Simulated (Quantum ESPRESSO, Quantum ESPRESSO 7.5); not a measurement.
# 1T-MgBr2, 1 layer: parallel layout and speed

Aim: which layout of ranks, pools and threads brings 1T-MgBr2, 1 layer to self-consistency fastest, and whether the result stays the same.

Program: Quantum ESPRESSO 7.5. Level of theory: plane-wave DFT, PBE, SG15 norm-conserving pseudopotentials. Results are calculated unless marked as measured.

**1. Set-up**

The cell holds 3 atoms: 2 Br and 1 Mg. Its edges and angles: a = 3.880 Å, b = 3.880 Å, c = 19.476 Å, α = 90.0°, β = 90.0°, γ = 120.0°. It derives from MgBr2. Vacuum lies along c.

Structure file:

```cif
data_structure
_symmetry_space_group_name_H-M 'P 1'
_symmetry_Int_Tables_number 1
_cell_length_a 3.8800
_cell_length_b 3.8800
_cell_length_c 19.4762
_cell_angle_alpha 90.000
_cell_angle_beta 90.000
_cell_angle_gamma 120.000
_cell_volume 253.92
loop_
_atom_site_label
_atom_site_type_symbol
_atom_site_fract_x
_atom_site_fract_y
_atom_site_fract_z
_atom_site_occupancy
Br1 Br 0.66667 0.33333 0.93643 1
Mg2 Mg 0.00000 0.00000 0.00000 1
Br3 Br 0.33333 0.66667 0.06357 1
```

**2. Ground state: 4 ranks, 4 pools, 1 thread a rank**

The first run is the reference of the series.

Contents of c0.in:

```
&control
  prefix = 'c0'
  outdir = './out'
  pseudo_dir = './pseudo'
  calculation = 'scf'
  tprnfor = .true.
/
&system
  ibrav = 0
  nat = 3
  ntyp = 2
  ecutwfc = 60
  ecutrho = 240
  occupations = 'smearing'
  smearing = 'fd'
  degauss = 0.004
  assume_isolated = 'esm'
  esm_bc = 'bc1'
/
&electrons
  conv_thr = 1e-07
  mixing_beta = 0.4
  electron_maxstep = 120
  mixing_mode = 'local-TF'
/
ATOMIC_SPECIES
  Br  79.9040  Br_ONCV_PBE-1.2.upf
  Mg  24.3050  Mg_ONCV_PBE-1.2.upf
CELL_PARAMETERS angstrom
  3.88000000000000 0.00000000000000 0.00000000000000
  -1.94000000000000 3.36017856668362 0.00000000000000
  0.00000000000000 0.00000000000000 19.47621236299851
ATOMIC_POSITIONS crystal
  Br  0.666666666667 0.333333333333 -0.063570172599
  Mg  0.000000000000 0.000000000000 0.000000000000
  Br  0.333333333333 0.666666666667 0.063570172599
K_POINTS automatic
  6 6 1 0 0 0
```

Started as:

```console
$ OMP_NUM_THREADS=1 mpirun -n 4 pw.x -nk 4 -in c0.in > c0.out
```

Output:

```text
Program PWSCF v.7.5 starts
[citation notice left out]

     Parallel version (MPI & OpenMP), running on       4 processor cores
     Number of MPI processes:                 4
     Threads/MPI process:                     1

     MPI processes distributed on     1 nodes
[...]
Current dimensions of program PWSCF are:
     Max number of different atomic species (ntypx) = 10
     Max number of k-points (npk) =  40000
     Max angular momentum in pseudopotentials (lmaxx) =  4
     Message from routine setup:
     using ibrav=0 with symmetry is DISCOURAGED, use correct ibrav instead

     K-points division:     npool     =       4
     Subspace diagonalization in iterative solution of the eigenvalue problem:
     a serial algorithm will be used

     G-vector sticks info
     --------------------
     sticks:   dense  smooth     PW     G-vecs:    dense   smooth      PW
     Sum         889     889    253               107437   107437   16705

     Using Slab Decomposition

     bravais-lattice index     =            0
     lattice parameter (alat)  =       7.3321  a.u.
     unit-cell volume          =    1713.5437 (a.u.)^3
     number of atoms/cell      =            3
     number of atomic types    =            2
     number of electrons       =        24.00
     number of Kohn-Sham states=           16
     kinetic-energy cutoff     =      60.0000  Ry
     charge density cutoff     =     240.0000  Ry
     scf convergence threshold =      1.0E-07
     mixing beta               =       0.4000
     number of iterations used =            8  local-TF  mixing
     Exchange-correlation= PBE
                           (   1   4   3   4   0   0   0)

     Effective Screening Medium Method
     =================================
     Boundary Conditions: Vacuum-Slab-Vacuum
     total charge in unit cell        =   0.0000
     grid points for fit at edges     =        4

     celldm(1)=   7.332137  celldm(2)=   0.000000  celldm(3)=   0.000000
     celldm(4)=   0.000000  celldm(5)=   0.000000  celldm(6)=   0.000000

     crystal axes: (cart. coord. in units of alat)
               a(1) = (   1.000000   0.000000   0.000000 )
               a(2) = (  -0.500000   0.866025   0.000000 )
               a(3) = (   0.000000   0.000000   5.019642 )

     reciprocal axes: (cart. coord. in units 2 pi/alat)
               b(1) = (  1.000000  0.577350 -0.000000 )
               b(2) = (  0.000000  1.154701  0.000000 )
               b(3) = (  0.000000 -0.000000  0.199217 )

     PseudoPot. # 1 for Br read from file:
     ./pseudo/Br_ONCV_PBE-1.2.upf
     Pseudo is Norm-conserving, Zval =  7.0
     Generated using ONCVPSP code by D. R. Hamann
     Using radial grid of  602 points,  6 beta functions with:
                l(1) =   0
                l(2) =   0
                l(3) =   1
                l(4) =   1
                l(5) =   2
                l(6) =   2

     PseudoPot. # 2 for Mg read from file:
     ./pseudo/Mg_ONCV_PBE-1.2.upf
     Pseudo is Norm-conserving, Zval = 10.0
     Generated using ONCVPSP code by D. R. Hamann
     Using radial grid of  602 points,  4 beta functions with:
                l(1) =   0
                l(2) =   0
                l(3) =   1
                l(4) =   1

     atomic species   valence    mass     pseudopotential
     Br                7.00    79.90400     Br( 1.00)
     Mg               10.00    24.30500     Mg( 1.00)

     12 Sym. Ops., with inversion, found

   Cartesian axes

     site n.     atom                  positions (alat units)
         1        Br     tau(   1) = (   0.5000000   0.2886751  -0.3190995  )
         2        Mg     tau(   2) = (   0.0000000   0.0000000   0.0000000  )
         3        Br     tau(   3) = (  -0.0000000   0.5773503   0.3190995  )

     number of k points=     7  Fermi-Dirac smearing, width (Ry)=  0.0040
                       cart. coord. in units 2pi/alat
        k(    1) = (   0.0000000   0.0000000   0.0000000), wk =   0.0555556
        k(    2) = (   0.0000000   0.1924501   0.0000000), wk =   0.3333333
        k(    3) = (   0.0000000   0.3849002   0.0000000), wk =   0.3333333
        k(    4) = (   0.0000000  -0.5773503   0.0000000), wk =   0.1666667
        k(    5) = (   0.1666667   0.2886751   0.0000000), wk =   0.3333333
        k(    6) = (   0.1666667   0.4811252   0.0000000), wk =   0.6666667
        k(    7) = (   0.3333333   0.5773503   0.0000000), wk =   0.1111111

     Dense  grid:   107437 G-vectors     FFT dimensions: (  40,  40, 192)

     Estimated max dynamical RAM per process >     137.02 MB

     Estimated total dynamical RAM >     469.38 MB

     Initial potential from superposition of free atoms

     starting charge      23.9149, renormalised to      24.0000

     negative rho (up, down):  2.714E-04 0.000E+00
     Starting wfcs are random

     total cpu time spent up to now is        0.5 secs

     per-process dynamical memory:    76.4 Mb

     Self-consistent Calculation

     iteration #  1     ecut=    60.00 Ry     beta= 0.40
     Davidson diagonalization with overlap
     c_bands:  1 eigenvalues not converged
     c_bands:  2 eigenvalues not converged
     ethr =  1.00E-02,  avg # of iterations = 39.1

     Threshold (ethr) on eigenvalues was too large:
     Diagonalizing with lowered threshold

     Davidson diagonalization with overlap
     c_bands:  1 eigenvalues not converged
     ethr =  4.84E-04,  avg # of iterations = 17.1

     negative rho (up, down):  1.738E-05 0.000E+00

     total cpu time spent up to now is        9.6 secs

     total energy              =    -162.87753344 Ry
     estimated scf accuracy    <       0.05155737 Ry

     iteration #  2     ecut=    60.00 Ry     beta= 0.40
[...]
negative rho (up, down):  3.789E-05 0.000E+00

[...]
total energy              =    -162.87099272 Ry
     estimated scf accuracy    <       0.03427872 Ry

     iteration #  3     ecut=    60.00 Ry     beta= 0.40
[...]
negative rho (up, down):  4.903E-06 0.000E+00

[...]
total energy              =    -162.88632497 Ry
     estimated scf accuracy    <       0.00267076 Ry

     iteration #  4     ecut=    60.00 Ry     beta= 0.40
[...]
c_bands:  3 eigenvalues not converged
     c_bands:  4 eigenvalues not converged
[...]
negative rho (up, down):  1.298E-06 0.000E+00

[...]
total energy              =    -162.89338703 Ry
     estimated scf accuracy    <       0.00253007 Ry

     iteration #  5     ecut=    60.00 Ry     beta= 0.40
[...]
c_bands:  3 eigenvalues not converged
     c_bands:  4 eigenvalues not converged
[...]
negative rho (up, down):  3.166E-04 0.000E+00

[...]
total energy              =    -162.89322348 Ry
     estimated scf accuracy    <       0.00085738 Ry

     iteration #  6     ecut=    60.00 Ry     beta= 0.40
[...]
c_bands:  2 eigenvalues not converged
     c_bands:  4 eigenvalues not converged
[...]
negative rho (up, down):  2.841E-04 0.000E+00

[...]
total energy              =    -162.89349625 Ry
     estimated scf accuracy    <       0.00037741 Ry

     iteration #  7     ecut=    60.00 Ry     beta= 0.40
[...]
c_bands:  3 eigenvalues not converged
     c_bands:  4 eigenvalues not converged
[...]
negative rho (up, down):  1.740E-04 0.000E+00

[...]
total energy              =    -162.89349403 Ry
     estimated scf accuracy    <       0.00035764 Ry

     iteration #  8     ecut=    60.00 Ry     beta= 0.40
[...]
c_bands:  2 eigenvalues not converged
[...]
negative rho (up, down):  6.186E-05 0.000E+00

[...]
total energy              =    -162.89338743 Ry
     estimated scf accuracy    <       0.00019162 Ry

     iteration #  9     ecut=    60.00 Ry     beta= 0.40
[...]
c_bands:  2 eigenvalues not converged
[...]
negative rho (up, down):  1.472E-04 0.000E+00

[...]
total energy              =    -162.89340094 Ry
     estimated scf accuracy    <       0.00000844 Ry

     iteration # 10     ecut=    60.00 Ry     beta= 0.40
[...]
c_bands:  2 eigenvalues not converged
[...]
negative rho (up, down):  7.711E-05 0.000E+00

[...]
total energy              =    -162.89344183 Ry
     estimated scf accuracy    <       0.00004458 Ry

     iteration # 11     ecut=    60.00 Ry     beta= 0.40
[...]
c_bands:  2 eigenvalues not converged
     c_bands:  1 eigenvalues not converged
[...]
negative rho (up, down):  9.026E-05 0.000E+00

[...]
total energy              =    -162.89343493 Ry
     estimated scf accuracy    <       0.00001221 Ry

     iteration # 12     ecut=    60.00 Ry     beta= 0.40
[...]
negative rho (up, down):  4.927E-05 0.000E+00

[...]
total energy              =    -162.89344126 Ry
     estimated scf accuracy    <       0.00000045 Ry

     iteration # 13     ecut=    60.00 Ry     beta= 0.40
[...]
negative rho (up, down):  1.718E-05 0.000E+00

[...]
total energy              =    -162.89344219 Ry
     estimated scf accuracy    <       0.00000067 Ry

     iteration # 14     ecut=    60.00 Ry     beta= 0.40
[...]
negative rho (up, down):  2.476E-05 0.000E+00

[...]
total energy              =    -162.89344165 Ry
     estimated scf accuracy    <       0.00000062 Ry

     iteration # 15     ecut=    60.00 Ry     beta= 0.40
[...]
negative rho (up, down):  2.654E-05 0.000E+00

[...]
total energy              =    -162.89344151 Ry
     estimated scf accuracy    <       0.00000071 Ry

     iteration # 16     ecut=    60.00 Ry     beta= 0.40
[...]
negative rho (up, down):  2.671E-05 0.000E+00

[...]
total energy              =    -162.89344140 Ry
     estimated scf accuracy    <       0.00000046 Ry

     iteration # 17     ecut=    60.00 Ry     beta= 0.40
[...]
negative rho (up, down):  2.015E-05 0.000E+00

[...]
total energy              =    -162.89344184 Ry
     estimated scf accuracy    <       0.00000040 Ry

     iteration # 18     ecut=    60.00 Ry     beta= 0.40
[...]
End of self-consistent calculation

          k = 0.0000 0.0000 0.0000 ( 13357 PWs)   bands (ev):

   -81.2833 -48.0695 -48.0428 -48.0428 -21.3887 -20.3043 -10.0565  -8.2946
    -8.2946  -7.5909  -7.5909  -7.4393  -2.2232  -1.2691  -0.3596  -0.2229

          k = 0.0000 0.1925 0.0000 ( 13433 PWs)   bands (ev):

   -81.2833 -48.0693 -48.0436 -48.0430 -21.2439 -20.2769 -10.0498  -9.2296
    -8.5710  -8.1600  -7.5981  -7.1939  -1.2929  -0.6828  -0.1648   0.0667

          k = 0.0000 0.3849 0.0000 ( 13440 PWs)   bands (ev):

   -81.2833 -48.0690 -48.0454 -48.0434 -20.8942 -20.2623 -10.6855 -10.0783
    -8.9829  -8.4669  -7.7143  -7.3359  -1.3847  -0.4061   0.6556   1.1252

          k = 0.0000-0.5774 0.0000 ( 13434 PWs)   bands (ev):

   -81.2833 -48.0689 -48.0462 -48.0436 -20.6384 -20.3249 -11.1824 -10.3544
    -9.1531  -8.1896  -7.7902  -7.6614  -1.7616  -0.1580   0.7743   1.8684

          k = 0.1667 0.2887 0.0000 ( 13455 PWs)   bands (ev):

   -81.2833 -48.0691 -48.0448 -48.0434 -20.9947 -20.2554 -10.3085  -9.8954
    -9.2803  -8.1301  -7.9834  -7.1911  -0.4812  -0.0099   0.0610   0.6683

          k = 0.1667 0.4811 0.0000 ( 13483 PWs)   bands (ev):

   -81.2833 -48.0689 -48.0458 -48.0440 -20.6580 -20.3050 -10.9348 -10.2386
    -9.6319  -8.4644  -7.9019  -7.4082  -0.7737   0.5593   1.1906   1.4052

[...]
the Fermi energy is    -5.4841 ev

!    total energy              =    -162.89344313 Ry
     estimated scf accuracy    <       0.00000001 Ry
     smearing contrib. (-TS)   =      -0.00000000 Ry
     internal energy E=F+TS    =    -162.89344313 Ry

     The total energy is F=E-TS. E is the sum of the following terms:
     one-electron contribution =     286.51805868 Ry
     hartree contribution      =    -150.83053595 Ry
     xc contribution           =     -24.53963276 Ry
     ewald contribution        =    -274.04133309 Ry

     convergence has been achieved in  18 iterations

     Forces acting on atoms (cartesian axes, Ry/au):

     atom    1 type  1   force =    -0.00000000   -0.00000000   -0.07374860
     atom    2 type  2   force =     0.00000000    0.00000000    0.00000000
     atom    3 type  1   force =     0.00000000    0.00000000    0.07374860

     Total force =     0.104296     Total SCF correction =     0.000107

[...]
=------------------------------------------------------------------------------=
   JOB DONE.
=------------------------------------------------------------------------------=
[...]
```

It took 44 s on 4 MPI ranks of Arm Neoverse V2, shared host; peak memory 0.53 GiB; 2.9 min of CPU time.

Read from the output:

- free energy: -2216.2782 eV
- Fermi energy: -5.484 eV
- valence top, on the run's zero: -7.191 eV
- conduction bottom, on the run's zero: -2.223 eV
- gap by band count: 4.968 eV
- vacuum line at the lower end of the cell, over the valence top: 7.191 eV
- vacuum line at the upper end of the cell, over the valence top: 7.191 eV

Electrostatic potential energy of an electron; zero at the highest filled level of the SCF mesh. Potential energy, planar mean against z:

z (Å), potential energy, planar mean (eV) and a bar from the least value:
```
       -9       7.19 ##############################
       -8       7.19 ##############################
       -7       7.19 ##############################
       -6       7.19 ##############################
       -5       7.19 ##############################
       -4       7.18 ##############################
       -3       7.02 ##############################
       -2       3.38 ######################
       -1      -4.19 #######
        0      -7.54 
        1      -4.19 #######
        2       3.38 ######################
        3       7.02 ##############################
        4       7.18 ##############################
        5       7.19 ##############################
        6       7.19 ##############################
        7       7.19 ##############################
        8       7.19 ##############################
        9       7.19 ##############################
```

The program's own clock; routines nest. Time by routine:

| routine | wall time (s) | calls |
| --- | --- | --- |
| PWSCF | 43.16 | 1 |
| electrons | 42.55 | 1 |
| c_bands | 26.9 | 19 |
| cegterg | 21.54 | 40 |
| h_psi | 17.96 | 524 |
| vloc_psi | 15.8 | 524 |
| fftw | 15.23 | 8668 |
| mix_rho | 12.25 | 19 |
| ffts | 7.55 | 2110 |
| v_of_rho | 1.65 | 19 |
| sum_band | 1.59 | 19 |
| add_vuspsi | 1.07 | 524 |
| calbec | 1.05 | 532 |
| h_psi:calbec | 1.02 | 524 |

The vacuum levels are read from the outermost 0.7 Å of the cell on either side.

The run needed 18 iterations to bring the estimated error under 1e-07 Ry; the largest force on any atom, held or free, is 1.90 eV/Å, so this geometry is far from relaxed and its levels are not those of the real material.

Inside the slab this potential holds the local part of the pseudopotentials, which can be repulsive at the nuclei; only its value in the vacuum has a meaning of its own.

**3. Ground state: 4 ranks, 2 pools, 1 thread a rank**

c1.in is the input of step 2 with these lines changed:

```diff
@@ -1,3 +1,3 @@
 &control
-  prefix = 'c0'
+  prefix = 'c1'
   outdir = './out'
```

Started as:

```console
$ OMP_NUM_THREADS=1 mpirun -n 4 pw.x -nk 2 -in c1.in > c1.out
```

Output:

```text
[banner, memory and clock lines left out]
Program PWSCF v.7.5 starts
[...]
Message from routine setup:
[...]
number of electrons       =        24.00
     number of Kohn-Sham states=           16
     kinetic-energy cutoff     =      60.0000  Ry
     charge density cutoff     =     240.0000  Ry
[...]
number of k points=     7  Fermi-Dirac smearing, width (Ry)=  0.0040
[...]
Dense  grid:   107437 G-vectors     FFT dimensions: (  40,  40, 192)
[...]
negative rho (up, down):  2.714E-04 0.000E+00
     Starting wfcs are random
[...]
negative rho (up, down):  2.172E-03 0.000E+00
[...]
estimated scf accuracy    <       0.27715442 Ry
[...]
negative rho (up, down):  2.267E-04 0.000E+00
[...]
estimated scf accuracy    <       0.04452531 Ry
[...]
negative rho (up, down):  1.837E-02 0.000E+00
[...]
estimated scf accuracy    <       0.03766247 Ry
[...]
negative rho (up, down):  1.180E-02 0.000E+00
[...]
estimated scf accuracy    <       0.00152795 Ry
[...]
negative rho (up, down):  4.022E-03 0.000E+00
[...]
estimated scf accuracy    <       0.00280176 Ry
[...]
negative rho (up, down):  2.383E-04 0.000E+00
[...]
estimated scf accuracy    <       0.00096922 Ry
[...]
negative rho (up, down):  5.610E-05 0.000E+00
[...]
estimated scf accuracy    <       0.00043862 Ry
[...]
negative rho (up, down):  1.838E-06 0.000E+00
[...]
estimated scf accuracy    <       0.00034743 Ry
[...]
estimated scf accuracy    <       0.00001558 Ry
[...]
negative rho (up, down):  1.481E-07 0.000E+00
[...]
estimated scf accuracy    <       0.00000520 Ry
[...]
negative rho (up, down):  4.358E-05 0.000E+00
[...]
estimated scf accuracy    <       0.00000361 Ry
[...]
negative rho (up, down):  3.709E-05 0.000E+00
[...]
estimated scf accuracy    <       0.00000382 Ry
[...]
negative rho (up, down):  1.923E-04 0.000E+00
[...]
estimated scf accuracy    <       0.00000268 Ry
[...]
negative rho (up, down):  4.542E-05 0.000E+00
[...]
estimated scf accuracy    <       0.00000017 Ry
[...]
negative rho (up, down):  2.611E-05 0.000E+00
[...]
estimated scf accuracy    <       0.00000105 Ry
[...]
negative rho (up, down):  1.599E-06 0.000E+00
[...]
estimated scf accuracy    <       0.00000020 Ry
[...]
the Fermi energy is    -5.4871 ev
!    total energy              =    -162.89344318 Ry
     estimated scf accuracy    <       0.00000002 Ry
     smearing contrib. (-TS)   =      -0.00000000 Ry
     internal energy E=F+TS    =    -162.89344318 Ry
[...]
one-electron contribution =     286.51682934 Ry
     hartree contribution      =    -150.82935394 Ry
     xc contribution           =     -24.53958548 Ry
     ewald contribution        =    -274.04133309 Ry
     convergence has been achieved in  17 iterations
[...]
Total force =     0.104026     Total SCF correction =     0.000071
[...]
```

Wall time 34 s (4 MPI ranks); peak memory 0.38 GiB; 2.2 min of CPU time.

Read from the output:

```
Fermi energy                                                   : -5.487 eV
valence top, on the run's zero                                 : -7.192 eV
conduction bottom, on the run's zero                           : -2.224 eV
gap by band count                                              : 4.967 eV
vacuum line at the lower end of the cell, over the valence top : 7.192 eV
vacuum line at the upper end of the cell, over the valence top : 7.192 eV
```

The program's own clock; routines nest. Time by routine:

| routine | wall time (s) | calls |
| --- | --- | --- |
| PWSCF | 33.19 | 1 |
| electrons | 32.72 | 1 |
| c_bands | 25.26 | 17 |
| cegterg | 23.82 | 72 |
| h_psi | 20.06 | 1108 |
| vloc_psi | 17.89 | 1108 |
| fftw | 17.46 | 16686 |
| mix_rho | 5.1 | 17 |
| ffts | 2.94 | 1985 |
| sum_band | 1.46 | 17 |
| add_vuspsi | 1.07 | 1108 |
| calbec | 1.06 | 1124 |
| h_psi:calbec | 1.03 | 1108 |
| v_of_rho | 0.79 | 18 |

Counted from each run's own zero (the valence top), the vacuum level differs from the first run's by +0 meV.

[end of part 1 of 3]

[Logs are printed without paths, hosts, clocks, repeated set-up lines and the standing remarks that a program may print on its own settings, such as how far it seeks lower states.]

[Hosts, paths, dates, database ids (printed as entryN), source tags and the programs' standing remarks are cut or masked in the printed files.]

[Maps of the electrostatic potential energy from the unnamed code leave out the sawtooth potential of an applied field or a dipole correction, so their vacuum need not be flat; planar profiles and work functions include it.]
